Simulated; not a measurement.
# Al wire along [110], 12 atoms a period: bands by functional and under strain

What gap, if any, does the Al wire along [110], 12 atoms a period have, and how does it change with the functional and under strain?

Method: DFT PBE, plane waves, PAW; relaxation of a wire's period, in the first sound run; inputs show where later runs differ.

### 1. Starting point

The cell holds 12 atoms: 12 Al. Its edges and angles: a = 14.880 Å, b = 13.942 Å, c = 2.857 Å, α = 90.0°, β = 90.0°, γ = 90.0°. Vacuum lies along a and b. The structure's axis is c.

### 2. Relaxing the period

Band widths follow the bond lengths, so the wire is relaxed first. The atoms and the third cell vector are free; the box across stays fixed as vacuum. A Fermi-Dirac smearing is set since the result may be a metal. The pressure printed is a third of the stress's trace over the whole box, vacuum included; only the stress along the axis is relaxed.

Contents of input.yaml:

```yaml
crystal:
  lattice:
    - [14.88, 0.0, 0.0]
    - [0.0, 13.942, 0.0]
    - [0.0, 0.0, 2.856711396]
  atoms:
    - { symbol: Al, position: [0.228494624, 0.448767135, 0.0] }
    - { symbol: Al, position: [0.5, 0.243867451, 0.0] }
    - { symbol: Al, position: [0.5, 0.448767135, 0.0] }
    - { symbol: Al, position: [0.771505376, 0.448767135, 0.0] }
    - { symbol: Al, position: [0.364247312, 0.346317293, 0.5] }
    - { symbol: Al, position: [0.364247312, 0.551216977, 0.5] }
    - { symbol: Al, position: [0.364247312, 0.756116661, 0.5] }
    - { symbol: Al, position: [0.635752688, 0.346317293, 0.5] }
    - { symbol: Al, position: [0.635752688, 0.551216977, 0.5] }
    - { symbol: Al, position: [0.635752688, 0.756116661, 0.5] }
    - { symbol: Al, position: [0.5, 0.653666819, 0.0] }
    - { symbol: Al, position: [0.771505376, 0.653666819, 0.0] }
kpoints:
  mp_grid: { grid: [1, 1, 29] }
scf:
  occupations: { method: fermi_dirac, width: 0.05 }
hamiltonian:
  xc: pbe
relax:
  cell: { fix: [a, b, alpha, beta, gamma] }
  max_steps: 60
```

The run is started by

```sh
$ dft run input.yaml --threads 8 --pin off --max-ram 16384MiB --backend cpu --events-out ev --progress --plain --runs-dir out
```

Numbers of over 12 decimals in the logs are rounded to 6 here.

What it wrote:

```text
Engine: dft, aarch64-unknown-linux-gnu
Pseudopotentials: kind: paw
Pseudopotential: Al, paw, valence charge 3, recommended cutoff 420 eV (normal), Al.paw
Functional definition: PBE
  parameter kappa = 0.804
  parameter beta = 0.066725
  exchange = pbe_x(kappa = kappa, mu = beta*pi^2/3)
  correlation = pbe_c(beta = beta)
Crystal: 12 atoms, lattice volume = 592.645 Å³
Basis set: ecut = 420 eV, 11575 PW (Γ), exchange–correlation on 200×192×40 points (8 copies of the dense FFT grid, shifted against one another)
Bands: 30, of which v1, the nominal top of the filled ones, is band 18 counted from 1 (17 counted from 0)
Symmetry: 2 space group operations
Space group: Pm (ITA 6), of the structure as read, at distance tolerance 8.4e-5 Å
k-points: 15 of 29
Non-local potential: Al, projectors of the file, l = 0: 2, l = 1: 2, l = 2: 1
PAW form: soft (Blöchl's): semilocal exchange-correlation on the pseudo side does not see the compensation charge
PAW one-centre angular grid: Al, 110 points (default); XC on 64 Gauss nodes
Initial density: superposition of atomic densities (neutral atoms: chi_scale 0, normalization atom), corrected by the library's trained network
Initial wavefunctions: pseudopotential atomic-orbital guess
Functional: x = pbe(κ = 0.804, μ = 0.219515), c = pbe(β = 0.066725)
SCF iter   1: F=—  HF=-6444.509331 eV  |F-HF|=—  |Δ(HF+E_count)|=         —  Δρ=2.05e-3  dr2=2.05e-1  ethr=1.77e-3  ⟨swp⟩=11.0  Hψ=3097  notcnv=0  defer=9
preconditioner: auto → LDOS  [metal: Δε(μ)=0.050 eV  Ē_g=5.679 eV  σ=0.050 eV  W_gap=0.24  n_scr=46 (ndim 8)  ℏωp=9.2 eV  f_vac=0.420  D(μ)=6.62/eV (n_scr^D=36)  β→1.0]
SCF iter   2: F=—  HF=-6444.488996 eV  |F-HF|=—  |Δ(HF+E_count)|=   2.03e-2  Δρ=6.62e-4  dr2=8.39e-3  ethr=5.69e-4  ⟨swp⟩=2.8  Hψ=679  notcnv=0  defer=35
SCF iter   3: F=—  HF=-6444.489857 eV  |F-HF|=—  |Δ(HF+E_count)|=   8.61e-4  Δρ=2.10e-4  dr2=1.08e-3  ethr=2.33e-5  ⟨swp⟩=2.4  Hψ=767  notcnv=0  defer=36
SCF iter   4: F=—  HF=-6444.489842 eV  |F-HF|=—  |Δ(HF+E_count)|=   1.52e-5  Δρ=5.95e-5  dr2=7.72e-5  ethr=3.00e-6  ⟨swp⟩=2.1  Hψ=640  notcnv=0  defer=36
SCF iter   5: F=—  HF=-6444.490184 eV  |F-HF|=—  |Δ(HF+E_count)|=   3.42e-4  Δρ=1.90e-5  dr2=8.69e-6  ethr=2.15e-7  ⟨swp⟩=2.1  Hψ=707  notcnv=0  defer=36
SCF iter   6: F=—  HF=-6444.490184 eV  |F-HF|=—  |Δ(HF+E_count)|=   4.38e-7  Δρ=5.23e-6  dr2=5.84e-7  ethr=2.41e-8  ⟨swp⟩=2.6  Hψ=720  notcnv=0  defer=36
SCF iter   7: F=-6444.490184 eV  HF=-6444.490185 eV  |F-HF|=2.37e-8  |Δ(HF+E_count)|=   5.66e-8  Δρ=1.67e-6  dr2=5.34e-8  ethr=2.78e-10  ⟨swp⟩=5.5  Hψ=1649  notcnv=0
SCF 1 converged in 7 iterations: F = -6444.490184 eV  dr2 = 5.34e-8
  greatest PAW one-centre occupation: 0.508 electrons in one spin orbital (limit 2), on the Al atom at site 6 (counted from 0), in its partial waves of l = 0
relax step   1: F+E_penalty+E_count = -6444.49018449 eV  Δ(F+E_penalty+E_count) = +0.000e0 eV  max|allowed force component| = 5.046e-1 eV/Å  Δτ_max = 0.0000 Å  P = -1.099 GPa  Ω = 592.645 Å³  fix = [a, b, alpha, beta, gamma]  reactions: a +0.007, b -1.314 GPa; gamma +0.020 GPa/rad  (7 SCF iters, dr2 threshold 1.00e-7 eV, accepted)
Crystal: 12 atoms, lattice volume = 573.874 Å³
Basis set: ecut = 420 eV, 11271 PW (Γ), exchange–correlation on 200×192×40 points (8 copies of the dense FFT grid, shifted against one another)
Initial density: handed on by an earlier stage of this run
Initial wavefunctions: those handed on with the density
iter 1 solved again at ethr=1.30e-3 eV; its pass at ethr=3.10e-3 eV (dr2=4.67e-1 eV) is discarded
SCF iter   1: F=—  HF=-6444.919680 eV  |F-HF|=—  |Δ(HF+E_count)|=         —  Δρ=3.59e-3  dr2=4.73e-1  ethr=1.30e-3  ⟨swp⟩=1.9  Hψ=3183  notcnv=0
preconditioner: auto → LDOS  [metal: Δε(μ)=0.089 eV  Ē_g=5.867 eV  σ=0.050 eV  W_gap=0.40  n_scr=46 (ndim 8)  ℏωp=9.3 eV  f_vac=0.428  D(μ)=4.20/eV (n_scr^D=20)  β→1.0]
SCF iter   2: F=—  HF=-6444.873117 eV  |F-HF|=—  |Δ(HF+E_count)|=   4.66e-2  Δρ=2.05e-3  dr2=1.79e-1  ethr=1.30e-3  ⟨swp⟩=3.9  Hψ=877  notcnv=0  defer=1
SCF iter   3: F=—  HF=-6444.852718 eV  |F-HF|=—  |Δ(HF+E_count)|=   2.04e-2  Δρ=3.51e-4  dr2=2.99e-3  ethr=4.98e-4  ⟨swp⟩=2.3  Hψ=738  notcnv=0  defer=12
SCF iter   4: F=—  HF=-6444.852772 eV  |F-HF|=—  |Δ(HF+E_count)|=   5.39e-5  Δρ=7.83e-5  dr2=1.05e-4  ethr=8.31e-6  ⟨swp⟩=2.1  Hψ=730  notcnv=0  defer=12
SCF iter   5: F=—  HF=-6444.853013 eV  |F-HF|=—  |Δ(HF+E_count)|=   2.42e-4  Δρ=2.41e-5  dr2=6.55e-6  ethr=2.92e-7  ⟨swp⟩=2.3  Hψ=688  notcnv=0  defer=12
SCF iter   6: F=-6444.853016 eV  HF=-6444.853017 eV  |F-HF|=4.91e-7  |Δ(HF+E_count)|=   3.53e-6  Δρ=7.10e-6  dr2=9.91e-7  ethr=3.33e-9  ⟨swp⟩=5.7  Hψ=1664  notcnv=0
SCF 2 converged in 6 iterations: F = -6444.853016 eV  dr2 = 9.91e-7
  greatest PAW one-centre occupation: 0.496 electrons in one spin orbital (limit 2), on the Al atom at site 6 (counted from 0), in its partial waves of l = 0
relax step   2: F+E_penalty+E_count = -6444.85301632 eV  Δ(F+E_penalty+E_count) = -3.628e-1 eV  max|allowed force component| = 1.435e-1 eV/Å  Δτ_max = 0.1964 Å  P = -0.064 GPa  Ω = 573.874 Å³  energy of the carried Pulay correction = +2.510e-3 eV  fix = [a, b, alpha, beta, gamma]  reactions: a +0.575, b -0.192 GPa; gamma -0.026 GPa/rad  (6 SCF iters, dr2 threshold 1.20e-6 eV, accepted)
Crystal: 12 atoms, lattice volume = 559.947 Å³
Basis set: ecut = 420 eV, 11043 PW (Γ), exchange–correlation on 200×192×40 points (8 copies of the dense FFT grid, shifted against one another)
iter 1 solved again at ethr=9.25e-4 eV; its pass at ethr=3.10e-3 eV (dr2=3.33e-1 eV) is discarded
SCF iter   1: F=—  HF=-6444.944542 eV  |F-HF|=—  |Δ(HF+E_count)|=         —  Δρ=4.10e-3  dr2=3.40e-1  ethr=9.25e-4  ⟨swp⟩=2.3  Hψ=3317  notcnv=0
preconditioner: auto → LDOS  [metal: Δε(μ)=0.006 eV  Ē_g=5.860 eV  σ=0.050 eV  W_gap=0.03  n_scr=46 (ndim 8)  ℏωp=9.4 eV  f_vac=0.419  D(μ)=5.06/eV (n_scr^D=26)  β→1.0]
SCF iter   2: F=—  HF=-6444.899998 eV  |F-HF|=—  |Δ(HF+E_count)|=   4.45e-2  Δρ=1.64e-3  dr2=4.99e-2  ethr=9.25e-4  ⟨swp⟩=3.0  Hψ=838  notcnv=0
SCF iter   3: F=—  HF=-6444.894006 eV  |F-HF|=—  |Δ(HF+E_count)|=   5.99e-3  Δρ=5.51e-4  dr2=7.33e-3  ethr=1.39e-4  ⟨swp⟩=2.1  Hψ=835  notcnv=0
SCF iter   4: F=—  HF=-6444.893046 eV  |F-HF|=—  |Δ(HF+E_count)|=   9.59e-4  Δρ=1.41e-4  dr2=4.69e-4  ethr=2.04e-5  ⟨swp⟩=2.1  Hψ=789  notcnv=0
SCF iter   5: F=—  HF=-6444.893177 eV  |F-HF|=—  |Δ(HF+E_count)|=   1.31e-4  Δρ=3.64e-5  dr2=2.39e-5  ethr=1.30e-6  ⟨swp⟩=2.3  Hψ=681  notcnv=0
SCF iter   6: F=—  HF=-6444.893179 eV  |F-HF|=—  |Δ(HF+E_count)|=   2.55e-6  Δρ=8.79e-6  dr2=1.28e-6  ethr=6.65e-8  ⟨swp⟩=2.1  Hψ=706  notcnv=0
SCF iter   7: F=-6444.893180 eV  HF=-6444.893180 eV  |F-HF|=1.85e-8  |Δ(HF+E_count)|=   3.89e-7  Δρ=2.61e-6  dr2=1.09e-7  ethr=3.33e-9  ⟨swp⟩=5.0  Hψ=1579  notcnv=0
SCF 3 converged in 7 iterations: F = -6444.893180 eV  dr2 = 1.09e-7
  greatest PAW one-centre occupation: 0.487 electrons in one spin orbital (limit 2), on the Al atom at site 3 (counted from 0), in its partial waves of l = 0
relax step   3: F+E_penalty+E_count = -6444.89317958 eV  Δ(F+E_penalty+E_count) = -4.016e-2 eV  max|allowed force component| = 1.786e-1 eV/Å  Δτ_max = 0.1987 Å  P = +0.204 GPa  Ω = 559.947 Å³  energy of the carried Pulay correction = +4.426e-3 eV  fix = [a, b, alpha, beta, gamma]  reactions: a -0.420, b +0.435 GPa; gamma +0.093 GPa/rad  (7 SCF iters, dr2 threshold 1.20e-6 eV, accepted)
[...]
relax step   4: F+E_penalty+E_count = -6444.94087129 eV  Δ(F+E_penalty+E_count) = -4.769e-2 eV  max|allowed force component| = 5.875e-2 eV/Å  Δτ_max = 0.1027 Å  P = -0.008 GPa  Ω = 566.220 Å³  energy of the carried Pulay correction = +3.557e-3 eV  fix = [a, b, alpha, beta, gamma]  reactions: a +0.098, b -0.106 GPa; gamma -0.007 GPa/rad  (6 SCF iters, dr2 threshold 1.20e-6 eV, accepted)
[...]
relax step   5: F+E_penalty+E_count = -6444.94398106 eV  Δ(F+E_penalty+E_count) = -3.110e-3 eV  max|allowed force component| = 9.091e-2 eV/Å  Δτ_max = 0.0541 Å  P = +0.049 GPa  Ω = 566.338 Å³  energy of the carried Pulay correction = +3.541e-3 eV  fix = [a, b, alpha, beta, gamma]  reactions: a +0.160, b -0.005 GPa; gamma -0.014 GPa/rad  (6 SCF iters, dr2 threshold 2.16e-7 eV, accepted)
[...]
relax step   6: F+E_penalty+E_count = -6444.95101197 eV  Δ(F+E_penalty+E_count) = -7.031e-3 eV  max|allowed force component| = 3.342e-2 eV/Å  Δτ_max = 0.0512 Å  P = +0.052 GPa  Ω = 565.921 Å³  energy of the carried Pulay correction = +3.599e-3 eV  fix = [a, b, alpha, beta, gamma]  reactions: a +0.110, b -0.022 GPa; gamma +0.003 GPa/rad  (6 SCF iters, dr2 threshold 5.17e-7 eV, accepted)
[...]
relax step   7: F+E_penalty+E_count = -6444.95111726 eV  Δ(F+E_penalty+E_count) = -1.053e-4 eV  max|allowed force component| = 5.464e-2 eV/Å  Δτ_max = 0.0174 Å  P = -0.012 GPa  Ω = 566.612 Å³  energy of the carried Pulay correction = +3.503e-3 eV  fix = [a, b, alpha, beta, gamma]  reactions: a +0.036, b -0.058 GPa; gamma +0.014 GPa/rad  (6 SCF iters, dr2 threshold 6.98e-8 eV, accepted)
[...]
relax step   8: F+E_penalty+E_count = -6444.95181942 eV  Δ(F+E_penalty+E_count) = -7.022e-4 eV  max|allowed force component| = 6.771e-3 eV/Å  Δτ_max = 0.0144 Å  P = +0.015 GPa  Ω = 566.531 Å³  energy of the carried Pulay correction = +3.515e-3 eV  fix = [a, b, alpha, beta, gamma]  reactions: a +0.081, b -0.043 GPa; gamma +0.007 GPa/rad  (5 SCF iters, dr2 threshold 1.87e-7 eV, accepted)
Initial wavefunctions: pseudopotential atomic-orbital guess (no wavefunctions were taken with the density)
iter 1 solved again at ethr=4.76e-6 eV; its pass at ethr=3.10e-3 eV (dr2=1.71e-3 eV) is discarded
SCF iter   1: F=—  HF=-6444.949362 eV  |F-HF|=—  |Δ(HF+E_count)|=         —  Δρ=2.22e-5  dr2=4.94e-7  ethr=4.76e-6  ⟨swp⟩=3.6  Hψ=4355  notcnv=0
eigensolver tolerance schedule: the retry pair's looser diagonalisation over-reported the residual by 3468.40 of it (diagonalisation noise at an unbounded share of the residual, at the tolerance the schedule requests for it); recorded, not acted on — ethr = c·dr2/N_el stays at c = 1.0e-1
preconditioner: auto → LDOS  [metal: Δε(μ)=0.037 eV  Ē_g=5.836 eV  σ=0.050 eV  W_gap=0.18  n_scr=46 (ndim 8)  ℏωp=9.4 eV  f_vac=0.426  D(μ)=5.06/eV (n_scr^D=26)  β→1.0]
SCF iter   2: F=—  HF=-6444.949523 eV  |F-HF|=—  |Δ(HF+E_count)|=   1.61e-4  Δρ=4.27e-6  dr2=5.67e-7  ethr=1.37e-9  ⟨swp⟩=4.0  Hψ=1158  notcnv=0
SCF iter   3: F=—  HF=-6444.949523 eV  |F-HF|=—  |Δ(HF+E_count)|=   8.30e-8  Δρ=1.66e-6  dr2=2.21e-8  ethr=1.37e-9  ⟨swp⟩=2.8  Hψ=628  notcnv=0
SCF iter   4: F=—  HF=-6444.949523 eV  |F-HF|=—  |Δ(HF+E_count)|=   1.33e-8  Δρ=4.49e-7  dr2=5.89e-9  ethr=6.13e-11  ⟨swp⟩=2.7  Hψ=778  notcnv=0
SCF iter   5: F=—  HF=-6444.949523 eV  |F-HF|=—  |Δ(HF+E_count)|=  4.86e-10  Δρ=1.08e-7  dr2=3.23e-10  ethr=1.64e-11  ⟨swp⟩=2.3  Hψ=677  notcnv=0
SCF iter   6: F=-6444.949523 eV  HF=-6444.949523 eV  |F-HF|=4.55e-12  |Δ(HF+E_count)|=  3.00e-11  Δρ=3.44e-8  dr2=1.21e-11  ethr=1.00e-12  ⟨swp⟩=5.2  Hψ=1546  notcnv=0
SCF 9 converged in 6 iterations: F = -6444.949523 eV  dr2 = 1.21e-11
relax step   9: F+E_penalty+E_count = -6444.94952325 eV  Δ(F+E_penalty+E_count) = +2.296e-3 eV  max|allowed force component| = 6.688e-3 eV/Å  Δτ_max = 0.0000 Å  P = +0.007 GPa  Ω = 566.531 Å³  fix = [a, b, alpha, beta, gamma]  reactions: a +0.076, b -0.049 GPa; gamma +0.007 GPa/rad  stress off target by 6.12e-3 GPa on what of the cell is left free  SCF on the basis re-selected at this cell (its energy is not comparable with the rows above)  (6 SCF iters)
basis re-selected at this cell: Δ(F+E_penalty+E_count) = +2.296e-3 eV, ΔP = -0.008 GPa vs the last step (what re-selecting the basis moved, of the pressure what is left beyond the Pulay correction that the steps carried, after the strain that the cell walked since its last selection, with what the two solves' SCF thresholds leave and, on support functions, any second-order correction that the steps lacked; it is no m [...]
SCF converged after 6 iterations
Free energy (F): -6444.949523 eV
Harris-Foulkes:  -6444.949523 eV  (|F-HF|=4.55e-12)
Internal energy: -6444.907396 eV  (E = F + TS)
E sigma→0 (E₀):  -6444.928460 eV
Entropy (-TS):   -0.042127 eV (-3.511 meV/atom)
Fermi energy:    0.391517 eV
--- Per-component energies (eV) ---
  E_band       = -133.135694
  E_kinetic    = 256.391004
  E_local      = -2830.258058  (includes V_loc(G=0)·N_el)
  E_nonlocal   = 128.635151
  E_hartree    = 1344.282787
  E_xc         = -465.586879
  E_vxc        = -332.095575  (∫ρ·V_xc dr)
  E_paw        = -5608.411642  (= ΣΔE_a)
  E_vpaw       = -44.373713  (= ΣTr[D̂ρ^β])
  E_aug_tail   = -0.000024  (compensation charges beyond the density's cutoff)
  E_ewald      = 730.040264
  E_smearing   = -0.042127  (= −TS)
  E_closure    = 0.000000  (closes the sum)
  Σ components = -6444.949523   (vs F -6444.949523, Δ=0.00e0)
--- Forces (eV/Å), atoms counted from 1 ---
  atom   1  Al     0.00216929     0.00303679     0.00000000
  atom   2  Al    -0.00023225     0.00221120     0.00000000
  atom   3  Al    -0.00000668     0.00245191     0.00000000
  atom   4  Al     0.00050602    -0.00103477     0.00000000
  atom   5  Al    -0.00020757    -0.00338443     0.00000000
  atom   6  Al    -0.00134675     0.00391407     0.00000000
  atom   7  Al    -0.00097371    -0.00204336     0.00000000
  atom   8  Al     0.00132094     0.00386442     0.00000000
  atom   9  Al     0.00136493    -0.00222663     0.00000000
  atom  10  Al    -0.00291452    -0.00668845     0.00000000
  atom  11  Al    -0.00166312     0.00011192     0.00000000
  atom  12  Al     0.00199856    -0.00021250     0.00000000
  max |Σ_I F_I| component: 1.51e-5 eV/Å
--- Stress (GPa, compression-positive) ---
        0.076458      -0.007318       0.000000
       -0.007318      -0.049059       0.000000
        0.000000       0.000000      -0.006125
  P = ⅓ Tr σ = 0.0071 GPa (0.071 kbar)
--- Relaxed structure (8 steps of the walk, 8 accepted, 1 SCFs on fresh bases) ---
  F+E_penalty+E_count = -6444.94952325 eV   max|allowed force component| = 6.688e-3 eV/Å   (the final SCF, on the basis selected at the relaxed cell)
  cell:  # Å, volume = 566.5313 Å³
    - [14.88, 0, 0.0]
    - [0, 13.942, 0.0]
    - [0.0, 0.0, 2.730838]
  atoms:
    - { symbol: Al, position: [0.219113, 0.438307, 0.0] }
    - { symbol: Al, position: [0.501873, 0.266834, 0.0] }
    - { symbol: Al, position: [0.495429, 0.463593, 0.0] }
    - { symbol: Al, position: [0.784401, 0.441723, 0.0] }
    - { symbol: Al, position: [0.358467, 0.351804, 0.5] }
    - { symbol: Al, position: [0.347799, 0.550436, 0.5] }
    - { symbol: Al, position: [0.352309, 0.739907, 0.5] }
    - { symbol: Al, position: [0.640986, 0.355645, 0.5] }
    - { symbol: Al, position: [0.638459, 0.549912, 0.5] }
    - { symbol: Al, position: [0.649106, 0.742612, 0.5] }
    - { symbol: Al, position: [0.498305, 0.666342, 0.0] }
    - { symbol: Al, position: [0.785259, 0.637689, 0.0] }
```

It took 24 s on 8 threads of Arm Neoverse V2, shared host; peak memory 1.2 GiB; 3 min of CPU time.

Relaxation path:

| step | energy less that of the first step (eV) | largest force component (eV/Å) | pressure (GPa) | volume (Å³) |
| --- | --- | --- | --- | --- |
| 1 | 0.0000 | 0.5046 | -1.10 | 592.64 |
| 2 | -0.3628 | 0.1435 | -0.06 | 573.87 |
| 3 | -0.4030 | 0.1786 | 0.20 | 559.95 |
| 4 | -0.4507 | 0.0587 | -0.01 | 566.22 |
| 5 | -0.4538 | 0.0909 | 0.05 | 566.34 |
| 6 | -0.4608 | 0.0334 | 0.05 | 565.92 |
| 7 | -0.4609 | 0.0546 | -0.01 | 566.61 |
| 8 | -0.4616 | 0.0068 | 0.02 | 566.53 |
| 9* | -0.4593 | 0.0067 | 0.01 | 566.53 |

Relaxation steps marked * repeat the geometry before them on a plane-wave basis chosen anew for their cell, so energy and pressure can jump there.

Forces are held to the 2 operations that the run works with; a distortion that breaks them can't arise in this run.

| cell as run | before | after | change |
| --- | --- | --- | --- |
| c (Å) | 2.857 | 2.731 | -4.4 % |

The atoms that moved most (Å, along periodic axes as changes of fractional coordinates times the final cell, across vacuum about the mean position):

```
atom      dx      dy     dz  length
 Al2   0.028   0.320  0.000   0.321
Al12   0.205  -0.223  0.000   0.302
 Al7  -0.178  -0.226  0.000   0.287
Al10   0.199  -0.188  0.000   0.274
 Al6  -0.245  -0.011  0.000   0.245
 Al3  -0.068   0.207  0.000   0.218
 Al4   0.192  -0.098  0.000   0.216
 Al1  -0.140  -0.146  0.000   0.202
```

Numbers from this step:

| Quantity | Value |
| --- | --- |
| energy at zero smearing | -6444.9285 eV |
| cell length along the wire | 2.731 Å |

The cell's length comes to 2.731 Å with spin left out.

(Part 1 of 3 ends here.)

[Logs are printed without paths, hosts, clocks, repeated set-up lines and the standing remarks that a program may print on its own settings, such as how far it seeks lower states.]

[Hosts, paths, dates, database ids (printed as entryN), source tags and the programs' standing remarks are cut or masked in the printed files.]
